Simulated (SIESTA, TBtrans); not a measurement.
# 13 atomic layers of CdS(001), S-terminated, between Au(100) leads (relaxed at zero bias, lead layers held): electron transport, part 2 of 3

A study of how the conductance of 13 atomic layers of CdS(001), S-terminated, between Au(100) leads (relaxed at zero bias, lead layers held) changes with the level of theory. The current runs along the third cell vector; the first and last atoms are layers of the leads.

SIESTA 5.4.2 and TBtrans 5.4.2; PBE, numerical atomic orbitals (DZP), PseudoDojo norm-conserving files converted to PSML; other levels are named step by step (the session's first sound run).

So far. Step 2 (Relaxing the channel): The path lists 8 of the run's 9 geometries; the energy of the last one is missing from the table. From the first geometry to the last the energy changes by -1.20 eV. Step 3 (Bulk run of the lead): SIESTA lists orbital radii in bohr. The longest on the lead's atoms, 6.13 bohr, is 3.24 Å, so two such orbitals overlap up to 6.49 Å; the nearest atoms of layers two apart are 10.63 Å apart.

**4. The junction at zero bias, case PBE, DZP, periodic**

This step: PBE, numerical atomic orbitals (DZP), PseudoDojo norm-conserving files converted to PSML; periodic run of the junction (SIESTA 5.4.2).

System of this step: 13 atomic layers of CdS(001), S-terminated, between Au(100) leads as built, then relaxed. The cell holds 39 atoms: 26 Au, 7 S and 6 Cd. Its edges and angles: a = 4.170 Å, b = 4.170 Å, c = 45.678 Å, α = 90.0°, β = 90.0°, γ = 90.0°. Regions: left electrode layer, 8 atoms (8 Au); scattering region, 23 atoms (10 Au, 7 S and 6 Cd); right electrode layer, 8 atoms (8 Au). The structure's axis is c.

The junction runs as a periodic cell, and its Hamiltonian is saved for the transmission.

Contents of DEV.fdf:

```
SystemLabel DEV
NumberOfAtoms 39
NumberOfSpecies 3
%block ChemicalSpeciesLabel
  1 79 Au
  2 16 S
  3 48 Cd
%endblock ChemicalSpeciesLabel
LatticeConstant 1.0 Ang
%block LatticeVectors
  4.170000 0.000000 0.000000
  0.000000 4.170000 0.000000
  0.000000 0.000000 45.677777
%endblock LatticeVectors
AtomicCoordinatesFormat Ang
%block AtomicCoordinatesAndAtomicSpecies
  0.000000 0.000000 1.042500 1
  2.085000 2.085000 1.042500 1
  2.085000 0.000000 3.127500 1
  0.000000 2.085000 3.127500 1
  0.000000 0.000000 5.212500 1
  2.085000 2.085000 5.212500 1
  2.085000 0.000000 7.297500 1
  0.000000 2.085000 7.297500 1
  -0.000000 -0.000000 9.298021 1
  2.085000 2.085000 9.297668 1
  2.085000 -0.000000 11.216330 1
  0.000000 2.085000 11.430840 1
  0.000000 0.000000 13.074016 2
  2.085000 0.000000 14.517299 3
  2.085000 2.085000 15.939499 2
  0.000000 2.085000 17.381504 3
  0.000000 -0.000000 18.835401 2
  2.085000 -0.000000 20.313616 3
  2.085000 2.085000 21.797420 2
  0.000000 2.085000 23.282530 3
  -0.000000 0.000000 24.758796 2
  2.085000 0.000000 26.213732 3
  2.085000 2.085000 27.656725 2
  0.000000 2.085000 29.079429 3
  -0.000000 -0.000000 30.526090 2
  2.085000 0.000000 32.177911 1
  -0.000000 2.085000 32.391720 1
  -0.000000 -0.000000 34.323875 1
  2.085000 2.085000 34.329357 1
  2.085000 -0.000000 36.355502 1
  0.000000 2.085000 36.351251 1
  0.000000 0.000000 38.380277 1
  2.085000 2.085000 38.380277 1
  2.085000 0.000000 40.465277 1
  0.000000 2.085000 40.465277 1
  0.000000 0.000000 42.550277 1
  2.085000 2.085000 42.550277 1
  2.085000 0.000000 44.635277 1
  0.000000 2.085000 44.635277 1
%endblock AtomicCoordinatesAndAtomicSpecies
XC.Functional GGA
XC.Authors PBE
PAO.BasisSize DZP
PAO.EnergyShift 0.01 Ry
PAO.SplitNorm 0.15
Mesh.Cutoff 300 Ry
ElectronicTemperature 300 K
Spin non-polarized
MaxSCFIterations 200
SCF.MustConverge true
SCF.DM.Tolerance 0.0001
SCF.H.Tolerance 0.001 eV
SCF.Mixer.Method Pulay
SCF.Mixer.Weight 0.05
SCF.Mixer.History 10
WriteMullikenPop 1
%block kgrid.MonkhorstPack
  6 0 0 0.0
  0 6 0 0.0
  0 0 2 0.0
%endblock kgrid.MonkhorstPack
%block TS.Elecs
  Left
  Right
%endblock TS.Elecs
%block TS.Elec.Left
  HS ELEC.TSHS
  DM-init bulk
  chemical-potential Left
  semi-inf-direction -A3
  electrode-position 1
  bulk true
  Eta 0.0001 eV
  Out-of-core true
  tbt.Out-of-core false
%endblock TS.Elec.Left
%block TS.Elec.Right
  HS ELEC.TSHS
  DM-init bulk
  chemical-potential Right
  semi-inf-direction +A3
  electrode-position end -1
  bulk true
  Eta 0.0001 eV
  Out-of-core true
  tbt.Out-of-core false
%endblock TS.Elec.Right
%block TS.ChemPots
  Left
  Right
%endblock TS.ChemPots
%block TS.ChemPot.Left
  mu V/2
  contour.eq
    begin
      C-Left
      T-Left
    end
%endblock TS.ChemPot.Left
%block TS.Contour.C-Left
  part circle
  from -130.0 eV + V/2 to -10 kT + V/2
  points 40
  method g-legendre
%endblock TS.Contour.C-Left
%block TS.Contour.T-Left
  part tail
  from prev to inf
  points 10
  method g-fermi
%endblock TS.Contour.T-Left
%block TS.ChemPot.Right
  mu -V/2
  contour.eq
    begin
      C-Right
      T-Right
    end
%endblock TS.ChemPot.Right
%block TS.Contour.C-Right
  part circle
  from -130.0 eV - V/2 to -10 kT - V/2
  points 40
  method g-legendre
%endblock TS.Contour.C-Right
%block TS.Contour.T-Right
  part tail
  from prev to inf
  points 10
  method g-fermi
%endblock TS.Contour.T-Right
TS.Elecs.Neglect.Principal true
TS.Contours.Eq.Pole 2.5 eV
%block TS.Contours.nEq
  neq
%endblock TS.Contours.nEq
%block TS.Contour.nEq.neq
  part line
  from -|V|/2 - 5 kT to |V|/2 + 5 kT
  delta 0.02 eV
  method mid-rule
%endblock TS.Contour.nEq.neq
Diag.ParallelOverK true
SaveElectrostaticPotential true
DM.UseSaveDM true
SolutionMethod diagon
TS.HS.Save true
```

Launch:

```console
$ OMP_NUM_THREADS=1 mpirun -n 4 siesta DEV.fdf > periodic.scf0.out
```

The program printed:

```text
[set-up: chosen lines alone; mixer, timer, moment and ruler lines and repeats of a warning are left out throughout]
                           *  WELCOME TO SIESTA  *
reinit: Reading from file DEV.fdf
reinit: System Label: DEV
Semicore shell(s) with  8 electrons included in the valence for Au
Semicore shell(s) with  8 electrons included in the valence for Cd
# WARNING: This information might be incomplete!
siesta: System type = bulk
initatomlists: Number of atoms, orbitals, and projectors:     39   699   884
redata: Spin configuration                          = none
redata: Mesh Cutoff                                 =   300.0000 Ry
redata: Max. number of SCF Iter                     =      200
Total number of electrons:   656.000000
siesta: k-grid: Number of k-points = 46
Attempting to read DM from file... Failed...
InitMesh: MESH = 48 x 48 x 480 = 1105920
InitMesh: Mesh cutoff (required, used) =   300.000   305.193 Ry
[...]
iscf     Eharris(eV)        E_KS(eV)     FreeEng(eV)     dDmax    Ef(eV) dHmax(eV)
   scf:    1  -133294.008115  -134780.740103  -134780.775701  1.765073  0.041778172.010558
   scf:    2     1942.540595   -92866.056185   -92866.123480 13.142233  0.033763**********
   scf:    3  -132556.734883  -135398.178355  -135398.208888 13.267784 -0.363409 65.290269
   scf:    4  -135443.411789  -135444.512859  -135444.545818  0.242496 -0.610944 51.273231
   scf:    5  -135477.383937  -135474.798199  -135474.829590  0.115068 -0.693446 25.480369
   scf:    6  -135505.827425  -135491.818309  -135491.846248  0.107440 -0.928828 25.443683
   scf:    7  -135552.648746  -135528.853248  -135528.869263  0.221826 -1.562656  7.933135
   scf:    8  -135544.312329  -135539.796001  -135539.806473  0.264217 -2.133852  5.410936
   scf:    9  -135541.545611  -135540.901500  -135540.912093  0.053207 -2.145575  2.622117
   scf:   10  -135540.873029  -135541.176261  -135541.188188  0.056632 -2.107040  1.908008
   scf:   11  -135541.353377  -135541.341844  -135541.353426  0.024347 -2.136260  0.893722
   scf:   12  -135541.288506  -135541.344799  -135541.355994  0.024645 -2.174484  0.835751
   scf:   13  -135541.394020  -135541.379517  -135541.390914  0.014276 -2.174339  0.336571
   scf:   14  -135541.382020  -135541.382016  -135541.393562  0.003869 -2.181440  0.165372
   scf:   15  -135541.384012  -135541.383124  -135541.394729  0.001452 -2.187532  0.139157
   scf:   16  -135541.383897  -135541.383565  -135541.395160  0.001157 -2.189219  0.121632
   scf:   17  -135541.387025  -135541.385586  -135541.397232  0.003195 -2.201930  0.033593
   scf:   18  -135541.386929  -135541.386346  -135541.397999  0.001519 -2.208461  0.039110
   scf:   19  -135541.386572  -135541.386473  -135541.398118  0.000560 -2.210719  0.023129
   scf:   20  -135541.386644  -135541.386573  -135541.398222  0.000567 -2.212660  0.010909
   scf:   21  -135541.386613  -135541.386593  -135541.398243  0.000166 -2.213127  0.009349
   scf:   22  -135541.386666  -135541.386634  -135541.398282  0.000421 -2.214222  0.003284
   scf:   23  -135541.386642  -135541.386638  -135541.398286  0.000134 -2.214724  0.002212
   scf:   24  -135541.386648  -135541.386643  -135541.398289  0.000122 -2.214927  0.001509
   scf:   25  -135541.386650  -135541.386647  -135541.398290  0.000083 -2.215098  0.001304
   scf:   26  -135541.386654  -135541.386651  -135541.398291  0.000059 -2.215234  0.001249
   scf:   27  -135541.386651  -135541.386651  -135541.398291  0.000012 -2.215290  0.000892
SCF Convergence by DM+H criterion
max |DM_out - DM_in|         :     0.0000121431
max |H_out - H_in|      (eV) :     0.0008923178
SCF cycle converged after 27 iterations
[...]
siesta: E_KS(eV) =          -135541.3867
[...]
Max    0.397041    constrained
[...]
siesta: Final energy (eV):
siesta:  Band Struct. =  -21285.841110
siesta:       Kinetic =   40866.817376
siesta:       Hartree =  252843.931062
siesta:         Edftu =       0.000000
siesta:       Eso     =       0.000000
siesta:    Ext. field =       0.000000
siesta:         Exch. =  -21645.594298
siesta:         Corr. =   -1339.408479
siesta:     Bulk bias =       0.000000
siesta:   Exch.-corr. =  -22985.002777
siesta:  Ion-electron = -550592.971592
siesta:       Ion-ion =  144325.839281
siesta:       Ekinion =       0.000000
siesta: D3 dispersion =       0.000000
siesta:         Total = -135541.386651
siesta:         Fermi =      -2.215290
[...]
WARNING: BASIS_ENTHALPY and BASIS_HARRIS_ENTHALPY files are deprecated. They will be removed in future releases.
[...]
Job completed
Job completed
```

The job ended after 4.5 min (4 MPI ranks of Intel Xeon 6975P-C (Granite Rapids), shared host; peak memory 1.4 GiB).

This step gave:

```yaml
free_energy: -135541.3983 eV
fermi_energy: -2.215 eV
orbitals: 699
lead_step: -0.02538 eV
```

This run is periodic; the leads' self-energies come in only at the next step. Counted from each run's Fermi level, the end layer's on-site energies lie 0.025 eV from those of the bulk electrode, a small step on average.

**5. T(E) at 0 V, case PBE, DZP, periodic**

This step: PBE, numerical atomic orbitals (DZP), PseudoDojo norm-conserving files converted to PSML; Hamiltonian of the periodic cell between leads' self-energies (TBtrans 5.4.2).

With the Hamiltonian fixed, the transmission follows on an energy grid along the real axis; no further self-consistency is needed.

Contents of TBT.fdf:

```
TS.Voltage 0 eV
TBT.HS DEV.TSHS
%block TBT.k
  12 0 0 0.0
  0 12 0 0.0
  0 0 1 0.0
%endblock TBT.k
%block TBT.Contour.line
  from -1.02 eV to 1.02 eV
  delta 0.04 eV
  method mid-rule
%endblock TBT.Contour.line
TBT.T.Bulk true
TBT.DOS.Gf true
TBT.T.Eig 0
TBT.Elecs.Eta 0.0001 eV
%include DEV.fdf
```

Launch:

```console
$ OMP_NUM_THREADS=1 mpirun -n 4 tbtrans TBT.fdf > periodic.tbt0.out
```

The program printed:

```text
[set-up: chosen lines alone; mixer, timer, moment and ruler lines and repeats of a warning are left out throughout]
                           *  WELCOME TO TBtrans  *
reinit: Reading from file TBT.fdf
reinit: System Label: DEV
tbt: Number of transport k-points = 74
tbt: Electronic temperature (reference)             =  300.0000 K
tbt: No applied bias
tbt:           >> Electrodes <<
tbt: >> Left
tbt:   Chemical shift                               =    0.000000 eV
tbt:   Electronic temperature                       =  300.000000 K
tbt:   Electrode self-energy imaginary Eta          =  0.1000E-03 eV
tbt: >> Right
tbt:   Chemical shift                               =    0.000000 eV
tbt:   Electronic temperature                       =  300.000000 K
tbt:   Electrode self-energy imaginary Eta          =  0.1000E-03 eV
ts:              >> TBtrans contour <<
 Left principal cell is perfect!
 Right principal cell is perfect!
Region (23): [A]-device
  [ 9 -- 31 ]
  [ 1 -- 8 ]
  [ 9 -- 14 ]
  [ 32 -- 39 ]
  [ 26 -- 31 ]
Region (5): [TRI] device region
tbt: [memory] sum of electrode and sparse: 9.783 MB
tbt: Estimated file size of DEV.TBT.nc: 10.116 MB
[...]
Currents (ensure entire Fermi function window):
Left -> Right, V [V] / I [A]:  0.00000     V /  0.00000     A
Left -> Right, V [V] / P [W]:  0.00000     V /  0.00000     W
```

Wall time 3.2 min (4 MPI ranks); peak memory 0.25 GiB.

This step gave:

* transmission at the Fermi level: 7.81e-4
* open channels of the lead: 1.923
* conductance: 7.94e-4 G₀
* conductance per area: 3.54e11 S/m²
* thermopower: -17.95 μV/K

One spin. Table of transmission by energy, zero at the Fermi level:

```
energy (eV)  transmission
     -1.000       0.00273
     -0.920        0.0133
     -0.840        0.0264
     -0.800       0.00292
     -0.720       0.00125
     -0.600        7.2e-4
     -0.520        6.4e-4
     -0.440        5.7e-4
     -0.320        5.4e-4
     -0.240        5.5e-4
     -0.160        5.9e-4
     -0.040        7.2e-4
      0.000        7.8e-4
      0.040        8.6e-4
      0.160       0.00127
      0.240       0.00180
      0.320       0.00274
      0.440       0.00589
      0.520       0.00961
      0.600        0.0137
      0.720        0.0290
      0.800        0.0329
      0.920        0.0394
      0.960        0.0451
      1.000        0.0410
```

At the mean Fermi level; k in fractions of b1, b2. Transmission by k, the first 40 of 74 rows:

```
      k1       k2    weight         t
 -0.4167        0   0.01389   2.18e-4
 -0.3333        0   0.01389   1.68e-4
   -0.25        0   0.01389   2.83e-4
 -0.1667        0   0.01389   1.29e-4
-0.08333        0   0.01389  0.008069
       0        0  0.006944   0.07258
     0.5        0  0.006944   1.94e-4
 -0.4167  0.08333   0.01389   4.95e-5
 -0.3333  0.08333   0.01389   4.48e-5
   -0.25  0.08333   0.01389   6.37e-5
 -0.1667  0.08333   0.01389   3.76e-5
-0.08333  0.08333   0.01389   5.75e-4
       0  0.08333   0.01389  0.008052
 0.08333  0.08333   0.01389   5.75e-4
  0.1667  0.08333   0.01389   3.76e-5
    0.25  0.08333   0.01389   6.37e-5
  0.3333  0.08333   0.01389   4.48e-5
  0.4167  0.08333   0.01389   4.95e-5
     0.5  0.08333   0.01389   4.66e-5
 -0.4167   0.1667   0.01389   1.79e-7
 -0.3333   0.1667   0.01389   7.14e-7
   -0.25   0.1667   0.01389   1.30e-6
 -0.1667   0.1667   0.01389   1.71e-7
-0.08333   0.1667   0.01389   3.81e-5
       0   0.1667   0.01389   1.26e-4
 0.08333   0.1667   0.01389   3.81e-5
  0.1667   0.1667   0.01389   1.71e-7
    0.25   0.1667   0.01389   1.30e-6
  0.3333   0.1667   0.01389   7.14e-7
  0.4167   0.1667   0.01389   1.79e-7
     0.5   0.1667   0.01389   8.60e-8
 -0.4167     0.25   0.01389   9.35e-9
 -0.3333     0.25   0.01389   3.26e-8
   -0.25     0.25   0.01389   1.07e-8
 -0.1667     0.25   0.01389   1.28e-6
-0.08333     0.25   0.01389   6.01e-5
       0     0.25   0.01389   2.69e-4
 0.08333     0.25   0.01389   6.01e-5
  0.1667     0.25   0.01389   1.28e-6
    0.25     0.25   0.01389   1.07e-8
```

Mulliken DOS an atom, one spin over height of the atomic layer and energy from the Fermi level.

log10 of the mean of each cell in states/eV. Values, 12 rows by 16 columns:
```
-0.9 -0.9 -1.1 -1.4 -1.6 -1.8 -1.7 -1.9 -1.7 -1.8 -1.6 -1.4 -1.1 -0.9 -0.9 -0.8
-0.9 -0.9 -1.1 -1.4 -1.7 -1.9 -1.8 -2.1 -1.8 -1.9 -1.7 -1.5 -1.1 -1.0 -0.9 -0.9
-0.9 -0.9 -1.1 -1.5 -1.8 -2.1 -2.1 -2.3 -2.1 -2.1 -1.8 -1.5 -1.2 -1.0 -0.9 -0.9
-0.9 -0.9 -1.1 -1.5 -1.9 -2.2 -2.4 -2.6 -2.4 -2.3 -1.9 -1.5 -1.2 -1.0 -0.9 -0.8
-0.9 -0.9 -1.1 -1.5 -1.9 -2.3 -2.6 -2.8 -2.6 -2.4 -2.0 -1.6 -1.1 -1.0 -0.9 -0.8
-0.9 -0.9 -1.1 -1.5 -1.9 -2.4 -2.7 -2.9 -2.8 -2.4 -2.0 -1.6 -1.1 -0.9 -0.9 -0.9
-0.9 -0.9 -1.1 -1.6 -1.9 -2.4 -2.7 -2.9 -2.8 -2.4 -2.0 -1.6 -1.1 -0.9 -0.9 -0.8
-0.9 -0.9 -1.0 -1.5 -1.9 -2.3 -2.7 -2.9 -2.8 -2.4 -1.9 -1.6 -1.1 -0.9 -0.9 -0.8
-0.1  0.7  0.9 -0.9 -1.8 -2.2 -2.6 -2.8 -2.8 -2.3 -1.9 -1.5 -0.9 -0.8 -0.9 -0.9
-0.8 -0.6 -0.6 -1.4 -1.7 -2.2 -2.6 -2.6 -2.7 -2.2 -1.8 -1.4 -0.6 -0.6 -0.8 -0.9
-0.8 -0.6 -0.6 -1.3 -1.5 -1.9 -2.3 -2.2 -2.4 -1.9 -1.6 -1.3 -0.7 -0.6 -0.8 -0.9
-0.7 -0.6 -0.6 -1.3 -1.5 -1.8 -2.2 -2.1 -2.3 -1.8 -1.5 -1.3 -0.6 -0.5 -0.7 -0.8
```
Columns: height of the atomic layer (Å) from 9.30 to 36.4 (not evenly spaced); rows upwards: energy from the Fermi level (eV) from -1 to 1.

One spin. The open channels of the lead by energy, zero at the Fermi level:

```
energy (eV)  open channels of the lead
     -1.000                       1.62
     -0.920                       1.62
     -0.880                       1.56
     -0.800                       1.62
     -0.720                       1.67
     -0.640                       1.70
     -0.600                       1.70
     -0.520                       1.76
     -0.440                       1.78
     -0.360                       1.78
     -0.320                       1.76
     -0.240                       1.81
     -0.160                       1.81
     -0.120                       1.87
     -0.040                       1.92
      0.000                       1.92
      0.040                       1.92
      0.120                       1.87
      0.160                       1.92
      0.240                       1.92
      0.320                       1.98
      0.360                       1.98
      0.440                       1.98
      0.520                       1.92
      0.600                       1.98
      0.640                       1.98
      0.720                       2.01
      0.800                       2.06
      0.880                       2.06
      0.920                       2.06
      1.000                       2.15
```

The conductance is 7.9e-4 G0. The thermopower is negative, since T(E) rises through the Fermi level. A single transverse k-point gives 65 % of T at the Fermi level, so the value hangs on the mesh. By hand: With G0 = 2e²/h = 77.48 µS, G = 7.9e-4 × 77.48 µS = 0.0615 µS, a resistance of 16.3 MΩ a cell. Mott's formula S = −(π²k²T/3e) d ln T/dE has the factor 7.33 µV/K × eV at 300 K; T(−0.05 eV) = 7.02e-4 and T(+0.05 eV) = 8.90e-4 give a slope of 2.36 per eV and S ≈ -17.3 µV/K, against -17.9 from the full integral. Per area that is a resistance of 2.83 Ω µm². The largest transmission lies at normal incidence, 0.073.

**6. The junction at zero bias, case basis SZP**

This step: PBE, numerical atomic orbitals (SZP), PseudoDojo norm-conserving files converted to PSML; periodic run of the junction (SIESTA 5.4.2).

Changed here: basis SZP. A smaller basis is cheaper as a rule and a larger one more complete; the conductance shows what that is worth. The electrode was run again at this level first.

DEV.fdf, as its differences from that of step 4:

```diff
@@ -58,3 +58,3 @@
 XC.Authors PBE
-PAO.BasisSize DZP
+PAO.BasisSize SZP
 PAO.EnergyShift 0.01 Ry
```

Launch:

```console
$ OMP_NUM_THREADS=1 mpirun -n 4 siesta DEV.fdf > szp.scf0.out
```

The program printed:

```text
[...]
initatomlists: Number of atoms, orbitals, and projectors:     39   479   884
siesta: k-grid: Number of k-points = 46
Attempting to read DM from file... Failed...
InitMesh: MESH = 48 x 48 x 480 = 1105920
[...]
iscf     Eharris(eV)        E_KS(eV)     FreeEng(eV)     dDmax    Ef(eV) dHmax(eV)
[...]
scf:   26  -135527.610497  -135527.610495  -135527.619863  0.000047 -2.127420  0.001845
   scf:   27  -135527.610496  -135527.610496  -135527.619864  0.000033 -2.127532  0.001331
   scf:   28  -135527.610496  -135527.610496  -135527.619864  0.000008 -2.127571  0.001153
   scf:   29  -135527.610496  -135527.610496  -135527.619864  0.000019 -2.127625  0.000735
[...]
SCF Convergence by DM+H criterion
max |DM_out - DM_in|         :     0.0000189636
max |H_out - H_in|      (eV) :     0.0007352966
SCF cycle converged after 29 iterations
siesta:         Total = -135527.610496
siesta:         Fermi =      -2.127625
Job completed
```

Wall time 1.9 min (4 MPI ranks); peak memory 1.2 GiB.

This step gave:

```
free energy  : -135527.6199 eV
Fermi energy : -2.128 eV
orbitals     : 479
lead step    : -0.02543 eV
```

Counted from each run's Fermi level, the end layer's on-site energies lie 0.025 eV from those of the bulk electrode, a small step on average. The largest force on an atom between the electrode layers is 0.48 eV/Å.

[end of part 2 of 3]

[Logs are printed without paths, hosts, clocks, repeated set-up lines and the standing remarks that a program may print on its own settings, such as how far it seeks lower states.]

[Hosts, paths, dates, database ids (printed as entryN), source tags and the programs' standing remarks are cut or masked in the printed files.]

[The hand estimate by Mott's formula is printed only where it lies within 25 % of the full integral.]
